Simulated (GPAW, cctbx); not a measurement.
# Reading charge transfer from structure factors

Be2Cu3P, R-3m (no. 166), a = 4.8345 Å, b = 4.8345 Å, c = 10.6928 Å, α = 90.00°, β = 90.00°, γ = 120.00°.

```csv
atom,mult.,x,y,z
Cu1,9,2/3,5/6,5/6
P1,3,0,0,0
Be1,6,1/3,2/3,0.2894
```

The start was made by putting kin elements into a known structure type; the compound need not exist, or be stable, in this form.

Absolute values of the static structure factors of the conventional cell from DFT (PBE, GPAW) against free spherical atoms, in electrons:

```
   hkl  d (Å)  free atoms  crystal
   101  3.899      103.34   103.22
   003  3.564      184.37   183.51
1 0 -2  3.296       40.39    39.95
   110  2.417       26.65    25.91
   104  2.253       49.75    48.83
2 0 -1  2.054      175.55   173.83
   113  2.001      100.07    99.21
   202  1.949      219.68   217.85
1 0 -5  1.905       98.75    97.54
   006  1.782      209.53   207.54
```

**Question.** Which way does charge move, and which reflections show it best?

Project each element's phase sum on the total phase. |F| rises if density moves to atoms that scatter in phase and falls if it moves to atoms that scatter against it; the rule is for low angles, since changes of shape take over beyond. Where all elements are in phase the terms compete, and the compactness of the donor's and the acceptor's density matters too.

| hkl | Cu in phase | P in phase | Be in phase | change (e) | (%) |
| --- | --- | --- | --- | --- | --- |
| 101 | +3.0 | +3.0 | -4.3 | -0.12 | -0.1 |
| 003 | +9.0 | -3.0 | -4.1 | -0.86 | -0.5 |
| 1 0 -2 | +3.0 | -3.0 | -0.2 | -0.44 | -1.1 |
| 110 | +3.0 | -3.0 | -6.0 | -0.73 | -2.7 |
| 104 | +3.0 | -3.0 | +6.0 | -0.92 | -1.8 |
| 2 0 -1 | +9.0 | -3.0 | +4.3 | -1.72 | -1.0 |
| 113 | +3.0 | +3.0 | +4.1 | -0.86 | -0.9 |
| 202 | +9.0 | +3.0 | +0.2 | -1.83 | -0.8 |

Low-angle reflections that set elements apart and change by more than 0.05 e: 101, 003, 1 0 -2, 110, 104, 2 0 -1 and 202. The signs fit a gain of density on P and a loss on Cu, apart from 101. The best witness is 110, -2.7 %, where P enters with -3.0. The real-space density agrees: Voronoi charges Cu +0.06, P -0.17, Be -0.01 e. The shortest bond, Cu–P, has Δρ = +0.07 e/Å³ at its midpoint.

What the underlying runs cost (Be2Cu3P), on shared hosts:

| program | run | level | atoms | k-mesh | cutoff | hardware | wall time |
| --- | --- | --- | --- | --- | --- | --- | --- |
| GPAW | relaxation | PBE | 6 | 5×5×5 | 570 eV | 4 MPI ranks of Arm Neoverse V1 | 1.8 min |
| GPAW | SCF and density | PBE | 6 | 6×6×6 | 450 eV | 4 MPI ranks of Arm Neoverse V1 | 17 s |
| cctbx | structure factors | – | – | – | – | 1 thread of Arm Neoverse V1 | 0.55 s |

Each time is that of one step. Some steps read the files of earlier runs, which need not all be listed here.

[Outputs are excerpts: Python notices, other lines and further rows are left out; steps that failed or that the build refused (PBEsol, TPSS) are not shown.]

[Logs are printed without paths, hosts, clocks, repeated set-up lines and the standing remarks that a program may print on its own settings, such as how far it seeks lower states.]
